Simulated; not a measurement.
Entries from a set of simulations; values are calculated unless marked as measured.

```
! title: Effective band structure of Be10PdCo (Co on 50 % of the Pd sites, one arrangement)
! method: DFT, PBEsol, plane-wave PAW, default files, scalar-relativistic
! program: unnamed code
! settings of one run: cutoff 420 eV, 6×6×6 k-mesh, Fermi-Dirac occupations, smearing width 0.05 eV, collinear spin, photon energies (21.2, 100, 1486.7, 9251.7) eV, gaussian fwhm 0.35 eV, lorentzian fwhm at zero 0.1 eV, lorentzian slope 0.08 eV per eV, sample temperature 20 K, light linear, analyser angle 10 deg from the beam (unpolarised) or the polarisation (linear), emission gaussian fwhm 0.5 eV, DOS method Gaussian, spectral half width 0.08 eV, supercell matrix ([-1, 1, 1], [1, -1, 1], [1, 1, -1]), paw, starting moments on Co, summing to 4 μB
! cost: 4 runs, 6.7 min in all on 8 threads of Arm Neoverse N1, shared host (the runs of this entry)
! notes: The structure was built from a prototype and need not be the compound’s stable phase. The program’s warnings: gradients without spin orbit, moment headroom below auto and seeded moment not kept. Spin–orbit coupling is left out, which matters for the heavy atoms here.
! least gap of the main run, on its meshes and path: under 0.05 eV or none
! weight of the stored levels near the edges (6 eV each way at most) held by levels of under half a state: 26 %, in 14.7 levels a point
! strongest listed peak within 13 eV of the zero, at 1486.7 eV: 4.5 eV binding, mostly Pd 4d
! strongest listed peak within 13 eV of the zero, at 21.2 eV: 3.6 eV binding, mostly Pd 4d
! Co 3d centre of the filled part: -1.61 eV (8.3 states an atom)
CELL_PARAMETERS angstrom
5.84584 0.00000 0.00000
0.00000 5.84584 0.00000
0.00000 0.00000 5.84584
ATOMIC_POSITIONS crystal
Co 0.00000 0.00000 0.00000
Co 0.50000 0.50000 0.00000
Pd 0.50000 0.00000 0.50000
Pd 0.00000 0.50000 0.50000
Be 0.37802 0.37802 0.36716
Be 0.87802 0.87802 0.36716
Be 0.87213 0.37213 0.88174
Be 0.37213 0.87213 0.88174
Be 0.37802 0.62198 0.63284
Be 0.87802 0.12198 0.63284
Be 0.87213 0.62787 0.11826
Be 0.37213 0.12787 0.11826
Be 0.62198 0.62198 0.36716
Be 0.12198 0.12198 0.36716
Be 0.12787 0.62787 0.88174
Be 0.62787 0.12787 0.88174
Be 0.62198 0.37802 0.63284
Be 0.12198 0.87802 0.63284
Be 0.12787 0.37213 0.11826
Be 0.62787 0.87213 0.11826
Be 0.75000 0.75000 0.76350
Be 0.25000 0.25000 0.76350
Be 0.25000 0.75000 0.23650
Be 0.75000 0.25000 0.23650
```

[Logs are printed without paths, hosts, clocks, repeated set-up lines and the standing remarks that a program may print on its own settings, such as how far it seeks lower states.]

[Hosts, paths, dates, database ids (printed as entryN), source tags and the programs' standing remarks are cut or masked in the printed files.]

[Maps of the electrostatic potential energy from the program leave out the sawtooth potential of an applied field or a dipole correction, so their vacuum need not be flat; work functions include it.]
